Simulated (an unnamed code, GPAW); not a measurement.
**CN/Ti(0001): work function by functional and basis**

Wanted: work functions and dipole of CN/Ti(0001).

Main program and level: GPAW 26.7.0 and the unnamed code; unnamed-code plane waves; slab in vacuum with a dipole correction, relaxation; PAW set soft_1, in the first sound run; inputs show where later runs differ.

This is a report of a sequence of runs, with most program output left out.

### Step 1. The starting structure

The cell holds 6 atoms: 4 Ti, 1 C and 1 N. Cell: a = 2.950 Å, b = 2.950 Å, c = 25.841 Å, α = 90.0°, β = 90.0°, γ = 60.0°. Vacuum lies along c.

### Step 2. Relaxing the atoms

Forces are removed first; all later runs use this geometry. The lowest 2 atoms are held at bulk positions and keep their forces.

File input.yaml:

```yaml
crystal:
  lattice:
    - [2.95, 0.0, 0.0]
    - [1.475, 2.5547749412, 0.0]
    - [0.0, 0.0, 25.8405360264]
  atoms:
    - { symbol: Ti, position: [0.6666666667, 0.6666666667, 0.309591101] }
    - { symbol: Ti, position: [0.0, 0.0, 0.4002355055] }
    - { symbol: Ti, position: [0.6666666667, 0.6666666667, 0.49087991] }
    - { symbol: Ti, position: [0.0, 0.0, 0.5815243145] }
    - { symbol: C, position: [0.6666666667, 0.6666666667, 0.6447442116] }
    - { symbol: "N", position: [0.6666666667, 0.6666666667, 0.690408899] }
kpoints:
  mp_grid: { grid: [12, 12, 1] }
hamiltonian:
  xc: pbe
  pseudopotentials: { kind: paw, paw: { folder: soft_1 } }
scf:
  occupations: { method: fermi_dirac, width: 0.1 }
efield:
  axis: 3
  dipole_correction: true
  ramp_width: 0.05
relax:
  f_tol: 0.02
  max_steps: 60
  constraints: [{ sites: [0, 1] }]
output:
  write_potential: true
  write_density: true
  volumetric_format: npy
```

On the command line:

```
$ dft run input.yaml --threads 4 --pin off --max-ram 8192MiB --backend cpu --events-out ev --progress --plain --runs-dir out
```

It took 28 s on 4 threads of Intel Xeon Platinum 8259CL at 2.50GHz (Skylake/Cascade Lake), shared host; peak memory 0.6 GiB.

This run has no spin polarisation although its electron count is odd.

Step by step:

```csv
step,energy less that of the first step (eV),largest force component (eV/Å)
1,0.0000,1.0221
2,-0.1228,0.5437
3,-0.1381,0.2487
4,-0.1386,0.1079
5,-0.1387,0.0059
6,-0.1387,0.0045
```

Forces are held to the 6 operations that the run works with; a distortion that breaks them can't arise in this run.

The atoms that moved most (Å):

```csv
atom,dx,dy,dz,length
C5,0.000,0.000,-0.206,0.206
N6,0.000,0.000,-0.204,0.204
Ti3,0.000,0.000,0.031,0.031
Ti4,0.000,0.000,-0.016,0.016
```

Final coordinates:

```xyz
6
Lattice="2.9500 0.0000 0.0000 1.4750 2.5548 0.0000 0.0000 0.0000 25.8405" Properties=species:S:1:pos:R:3
Ti    2.9500    1.7032    8.0000
Ti    0.0000    0.0000   10.3423
Ti    2.9500    1.7032   12.7153
Ti    0.0000    0.0000   15.0107
C     2.9500    1.7032   16.4546
N     2.9500    1.7032   17.6368
```

Numbers from this step:

```yaml
free_energy: -10631.4279 eV
smearing_term_ts: 0.2246 eV
symmetry_operations: 6
upper_work_function: 7.993 eV
lower_work_function: 4.415 eV
dipole_along_the_normal: -0.1490 e·Å
dipole_field: -0.1385 V/Å
vacuum_level_above: 9.806 eV
vacuum_level_below: 6.228 eV
```

The electrostatic potential energy of an electron (with the applied field's), less the Fermi level, planar mean oscillates, so the rows of the table below give means over windows of 1 Å about each position, cut where the curve ends. Its maxima inside the range that stand out by 2 % of the span (Å: eV): 9.2: -0.174, 11.5: -0.236, 13.9: -0.545, 15.9: -5.14, 17.1: -0.737, 21.5: 7.99. Its minima: 8.0: -14.0, 10.3: -13.9, 12.8: -13.8, 15.1: -14.0, 16.4: -7.65, 17.7: -4.42.

Table of electrostatic potential energy of an electron (with the applied field's), less the Fermi level, planar mean by z; means over each step:

```
z (Å)  electrostatic potential energy of an electron (with the applied field's), less the Fermi level, planar mean (eV)
    0                                                                                                              5.50
    1                                                                                                              4.46
    2                                                                                                              4.41
    3                                                                                                              4.41
    4                                                                                                              4.41
    5                                                                                                              4.33
    6                                                                                                              3.63
    7                                                                                                             -1.97
    8                                                                                                             -12.4
    9                                                                                                             -2.75
   10                                                                                                             -10.2
   11                                                                                                             -6.42
   12                                                                                                             -5.68
   13                                                                                                             -10.8
   14                                                                                                             -2.92
   15                                                                                                             -12.5
   16                                                                                                             -6.83
   17                                                                                                             -3.14
   18                                                                                                             0.452
   19                                                                                                              7.66
   20                                                                                                              7.99
   21                                                                                                              7.99
   22                                                                                                              7.99
   23                                                                                                              7.99
   24                                                                                                              7.99
   25                                                                                                              7.85
```

The valence density, planar mean oscillates, so the rows of the table below give means over windows of 2.3 Å about each position, cut where the curve ends. Its maxima inside the range that stand out by 2 % of the span (Å: e/Å³): 8.0: 1.53, 10.3: 1.53, 12.8: 1.51, 15.1: 1.51, 17.4: 0.578. Its minima: 9.2: 0.191, 11.5: 0.184, 13.9: 0.202, 15.9: 0.408.

Table of valence density, planar mean by z; means over each step:

z (Å), valence density, planar mean (e/Å³) and a bar:
```
     1.15       0.00 
     3.45       0.00 
     5.75       0.02 #
     8.05       0.67 ############################
    10.35       0.69 ############################
    12.65       0.69 ############################
    14.95       0.73 ##############################
    17.25       0.47 ###################
    19.55       0.02 #
    21.85       0.00
```

The relaxation lowered the energy of the cell by 0.139 eV.

### Step 3. Plane waves, PBE

The work function is the vacuum plateau of the electrostatic potential less the Fermi level; a dipole layer lets the two faces have plateaus of their own.

This step: GPAW, PAW setups; slab in vacuum (GPAW 26.7.0).

File run.py:

```python
import json
import numpy as np
from ase import Atoms
from gpaw import GPAW, PW

slab = Atoms(
    ['Ti', 'Ti', 'Ti', 'Ti', 'C', 'N'],
    positions=[
        [2.95000, 1.70318, 8.00000],
        [-0.00000, -0.00000, 10.34230],
        [2.95000, 1.70318, 12.71530],
        [-0.00000, -0.00000, 15.01066],
        [2.95000, 1.70318, 16.45458],
        [2.95000, 1.70318, 17.63679]],
    cell=[[2.95, 0.0, 0.0], [1.475, 2.55477, 0.0], [0.0, 0.0, 25.84054]],
    pbc=[True, True, False])

slab.calc = GPAW(mode=PW(500), xc='PBE', kpts={'size': (12, 12, 1), 'gamma': True},
                 occupations={'name': 'fermi-dirac', 'width': 0.1}, nbands='160%',
                 convergence={'density': 1e-05}, maxiter=200,
                 poissonsolver={'dipolelayer': 'xy'},
                 symmetry={'tolerance': 1e-3}, txt='slab.txt')
result = {}
energy = slab.get_potential_energy()
fermi = slab.calc.get_fermi_level()
v = slab.calc.get_electrostatic_potential().mean((0, 1)) - fermi
n = slab.calc.get_pseudo_density().mean((0, 1))
L = slab.cell[2, 2]
z = np.arange(len(v)) * L / len(v)
low, high = slab.positions[:, 2].min(), slab.positions[:, 2].max()
below, above = np.interp([low - 5.8, high + 5.8], z, v)
slopes = [np.interp(x, z, np.gradient(v, z)) for x in (low - 5.8, high + 5.8)]
eps = np.array([[slab.calc.get_eigenvalues(k, s) for k in range(len(slab.calc.get_ibz_k_points()))]
                for s in range(slab.calc.get_number_of_spins())]) - fermi
top, bottom = eps[eps < 0].max(), eps[eps > 0].min()
dipole = slab.get_dipole_moment()[2]
print(f'energy {energy:.4f} eV, Fermi level {fermi:.4f} eV, dipole {dipole:.5f} e A')
print(f'potential 5.8 A off the faces, from the Fermi level: lower {below:.4f} eV, upper {above:.4f} eV')
print(f'slope of the potential there: lower {slopes[0]:.5f}, upper {slopes[1]:.5f} eV/A')
print(f'nearest levels on the mesh: {top:.4f} and {bottom:.4f} eV')
print('magnetic moment', round(slab.get_magnetic_moment(), 3))
result.update(energy=energy, fermi=fermi, dipole=dipole, below=below, above=above, slopes=slopes, edges=[top, bottom],
              z=z.tolist(), v=v.tolist(), n=n.tolist(), positions=slab.positions.tolist(),
              forces=slab.get_forces(apply_constraint=False).tolist(), moments=slab.get_magnetic_moments().tolist())
json.dump(result, open('result.json', 'w'))
```

On the command line:

```
$ OMP_NUM_THREADS=1 OPENBLAS_NUM_THREADS=1 python run.py
```

Numbers from this step:

| Quantity | Value |
| --- | --- |
| dipole along the normal | -0.1460 e·Å |
| levels nearest the Fermi level on the mesh | -0.04292, 0.002781 eV from the Fermi level |
| upper work function | 7.931 eV |
| lower work function | 4.418 eV |

The electrostatic potential energy of an electron (without an applied field's), less the Fermi level, planar mean oscillates, so the rows of the table below give means over windows of 1 Å about each position, cut where the curve ends. Its maxima inside the range that stand out by 2 % of the span (Å: eV): 9.2: -0.186, 11.5: -0.248, 13.9: -0.482, 15.9: -4.43, 17.0: -0.0915, 25.4: 7.93. Its minima: 8.0: -19.5, 10.3: -19.5, 12.7: -19.5, 15.0: -19.7, 16.5: -10.9, 17.6: -9.84.

The electrostatic potential energy of an electron (without an applied field's), less the Fermi level, planar mean by z; means over each step:

```csv
z (Å),"electrostatic potential energy of an electron (without an applied field's), less the Fermi level, planar mean (eV)"
0,5.08
1,4.42
2,4.42
3,4.42
4,4.41
5,4.33
6,3.64
7,-1.64
8,-15.4
9,-2.32
10,-12.3
11,-6.78
12,-5.81
13,-13.2
14,-2.51
15,-15.4
16,-7.14
17,-3.73
18,-1.06
19,7.59
20,7.92
21,7.93
22,7.93
23,7.93
24,7.93
25,7.91
```

The pseudo valence density, planar mean oscillates, so the rows of the table below give means over windows of 2.3 Å about each position, cut where the curve ends. Its maxima inside the range that stand out by 2 % of the span (Å: e/Å³): 8.0: 1.61, 10.3: 1.62, 12.6: 1.57, 14.9: 1.57, 17.4: 0.582. Its minima: 9.2: 0.191, 11.5: 0.184, 13.8: 0.204, 15.9: 0.407.

The pseudo valence density, planar mean by z; means over each step:

```csv
z (Å),"pseudo valence density, planar mean (e/Å³)"
3.45,1.6e-4
5.75,0.0202
8.05,0.674
10.35,0.688
12.65,0.689
14.95,0.734
17.25,0.465
19.55,0.0174
21.85,4.0e-6
```

Force by atom:

```
atom  x (eV/Å)  y (eV/Å)  z (eV/Å)   size
 Ti1     0.000     0.000     0.560  0.560
 Ti2     0.000     0.000    -0.573  0.573
 Ti3     0.000     0.000    -0.005  0.005
 Ti4     0.000     0.000    -0.013  0.013
  C5     0.000     0.000    -0.306  0.306
  N6     0.000     0.000     0.259  0.259
```

The potential is flat to 1.8e-4 eV/Å where it is read, so the vacuum is wide enough. The geometry is the other program's minimum; here the largest force on a free atom is 0.31 eV/Å.

### Step 4. Self-consistent run: xc = "revPBE"

The same geometry under revPBE, to see how far the functional moves the levels against the vacuum.

run.py, as its differences from that of step 3:

```diff
@@ -17,3 +17,3 @@
 
-slab.calc = GPAW(mode=PW(500), xc='PBE', kpts={'size': (12, 12, 1), 'gamma': True},
+slab.calc = GPAW(mode=PW(500), xc='revPBE', kpts={'size': (12, 12, 1), 'gamma': True},
                  occupations={'name': 'fermi-dirac', 'width': 0.1}, nbands='160%',
```

This step gave:

| Property | Result |
| --- | --- |
| dipole along the normal | -0.1442 e·Å |
| levels nearest the Fermi level on the mesh | -0.04335, 0.003545 eV from the Fermi level |
| upper work function | 7.789 eV |
| lower work function | 4.320 eV |

The electrostatic potential energy of an electron (without an applied field's), less the Fermi level, planar mean oscillates, so the rows of the table below give means over windows of 1 Å about each position, cut where the curve ends. Its maxima inside the range that stand out by 2 % of the span (Å: eV): 9.2: -0.263, 11.5: -0.329, 13.9: -0.561, 15.9: -4.53, 17.0: -0.190, 25.4: 7.79. Its minima: 8.0: -19.6, 10.3: -19.6, 12.7: -19.5, 15.0: -19.7, 16.5: -11.0, 17.6: -9.95.

The electrostatic potential energy of an electron (without an applied field's), less the Fermi level, planar mean by z; means over each step:

| z (Å) | electrostatic potential energy of an electron (without an applied field's), less the Fermi level, planar mean (eV) |
| --- | --- |
| 0 | 4.98 |
| 1 | 4.32 |
| 2 | 4.32 |
| 3 | 4.32 |
| 4 | 4.31 |
| 5 | 4.23 |
| 6 | 3.55 |
| 7 | -1.73 |
| 8 | -15.5 |
| 9 | -2.40 |
| 10 | -12.4 |
| 11 | -6.86 |
| 12 | -5.89 |
| 13 | -13.2 |
| 14 | -2.60 |
| 15 | -15.5 |
| 16 | -7.24 |
| 17 | -3.83 |
| 18 | -1.18 |
| 19 | 7.45 |
| 20 | 7.78 |
| 21 | 7.79 |
| 22 | 7.79 |
| 23 | 7.79 |
| 24 | 7.79 |
| 25 | 7.77 |

The pseudo valence density, planar mean oscillates, so the rows of the table below give means over windows of 2.3 Å about each position, cut where the curve ends. Its maxima inside the range that stand out by 2 % of the span (Å: e/Å³): 8.0: 1.61, 10.3: 1.62, 12.6: 1.57, 14.9: 1.57, 17.4: 0.582. Its minima: 9.2: 0.191, 11.5: 0.184, 13.8: 0.204, 15.9: 0.407.

Pseudo valence density, planar mean against z; means over each step:

| z (Å) | pseudo valence density, planar mean (e/Å³) |
| --- | --- |
| 3.45 | 1.6e-4 |
| 5.75 | 0.0202 |
| 8.05 | 0.674 |
| 10.35 | 0.688 |
| 12.65 | 0.689 |
| 14.95 | 0.734 |
| 17.25 | 0.465 |
| 19.55 | 0.0173 |
| 21.85 | 4.1e-6 |

Force by atom:

```csv
atom,x (eV/Å),y (eV/Å),z (eV/Å),size
Ti1,0.000,0.000,0.449,0.449
Ti2,0.000,0.000,-0.568,0.568
Ti3,0.000,0.000,-0.009,0.009
Ti4,0.000,0.000,-0.064,0.064
C5,0.000,0.000,-0.422,0.422
N6,0.000,0.000,0.522,0.522
```

The upper face's work function is 7.789 eV, against 7.931 eV in the first plane-wave PBE run at this geometry.

### Step 5. OptPBE vdW: xc = "optPBE-vdW"

The same geometry under optPBE-vdW, to see how far the functional moves the levels against the vacuum (the van der Waals functionals take revPBE setups).

run.py, as its differences from that of step 4:

```diff
@@ -17,3 +17,3 @@
 
-slab.calc = GPAW(mode=PW(500), xc='revPBE', kpts={'size': (12, 12, 1), 'gamma': True},
+slab.calc = GPAW(mode=PW(500), xc='optPBE-vdW', kpts={'size': (12, 12, 1), 'gamma': True},
                  occupations={'name': 'fermi-dirac', 'width': 0.1}, nbands='160%',
```

This step gave:

| Property | Result |
| --- | --- |
| dipole along the normal | -0.1491 e·Å |
| levels nearest the Fermi level on the mesh | -0.005653, 0.01806 eV from the Fermi level |
| upper work function | 8.150 eV |
| lower work function | 4.562 eV |

The electrostatic potential energy of an electron (without an applied field's), less the Fermi level, planar mean oscillates, so the rows of the table below give means over windows of 1 Å about each position, cut where the curve ends. Its maxima inside the range that stand out by 2 % of the span (Å: eV): 9.2: -0.213, 11.5: -0.261, 13.9: -0.486, 15.9: -4.39, 17.0: -0.0378, 25.4: 8.15. Its minima: 8.0: -19.4, 10.3: -19.4, 12.7: -19.4, 15.0: -19.6, 16.5: -10.9, 17.6: -9.73.

Table of electrostatic potential energy of an electron (without an applied field's), less the Fermi level, planar mean by z; means over each step:

```
z (Å)  electrostatic potential energy of an electron (without an applied field's), less the Fermi level, planar mean (eV)
    0                                                                                                                5.24
    1                                                                                                                4.56
    2                                                                                                                4.56
    3                                                                                                                4.56
    4                                                                                                                4.55
    5                                                                                                                4.45
    6                                                                                                                3.71
    7                                                                                                               -1.59
    8                                                                                                               -15.3
    9                                                                                                               -2.33
   10                                                                                                               -12.2
   11                                                                                                               -6.73
   12                                                                                                               -5.77
   13                                                                                                               -13.1
   14                                                                                                               -2.50
   15                                                                                                               -15.4
   16                                                                                                               -7.09
   17                                                                                                               -3.67
   18                                                                                                              -0.924
   19                                                                                                                7.79
   20                                                                                                                8.14
   21                                                                                                                8.15
   22                                                                                                                8.15
   23                                                                                                                8.15
   24                                                                                                                8.15
   25                                                                                                                8.13
```

The upper face's work function is 8.150 eV, against 7.931 eV in the first plane-wave PBE run at this geometry.

### Step 6. Self-consistent run: xc = "LDA"

The same geometry under LDA, to see how far the functional moves the levels against the vacuum.

run.py, as its differences from that of step 5:

```diff
@@ -17,3 +17,3 @@
 
-slab.calc = GPAW(mode=PW(500), xc='optPBE-vdW', kpts={'size': (12, 12, 1), 'gamma': True},
+slab.calc = GPAW(mode=PW(500), xc='LDA', kpts={'size': (12, 12, 1), 'gamma': True},
                  occupations={'name': 'fermi-dirac', 'width': 0.1}, nbands='160%',
```

This step gave:

```yaml
dipole_along_the_normal: -0.1541 e·Å
levels_nearest_the_fermi_level_on_the_mesh: -0.002358, 0.01253 eV from the Fermi level
upper_work_function: 8.304 eV
lower_work_function: 4.595 eV
```

The upper face's work function is 8.304 eV, against 7.931 eV in the first plane-wave PBE run at this geometry.

[end of part 1 of 2]

[Logs are printed without paths, hosts, clocks, repeated set-up lines and the standing remarks that a program may print on its own settings, such as how far it seeks lower states.]

[Hosts, paths, dates, database ids (printed as entryN), source tags and the programs' standing remarks are cut or masked in the printed files.]
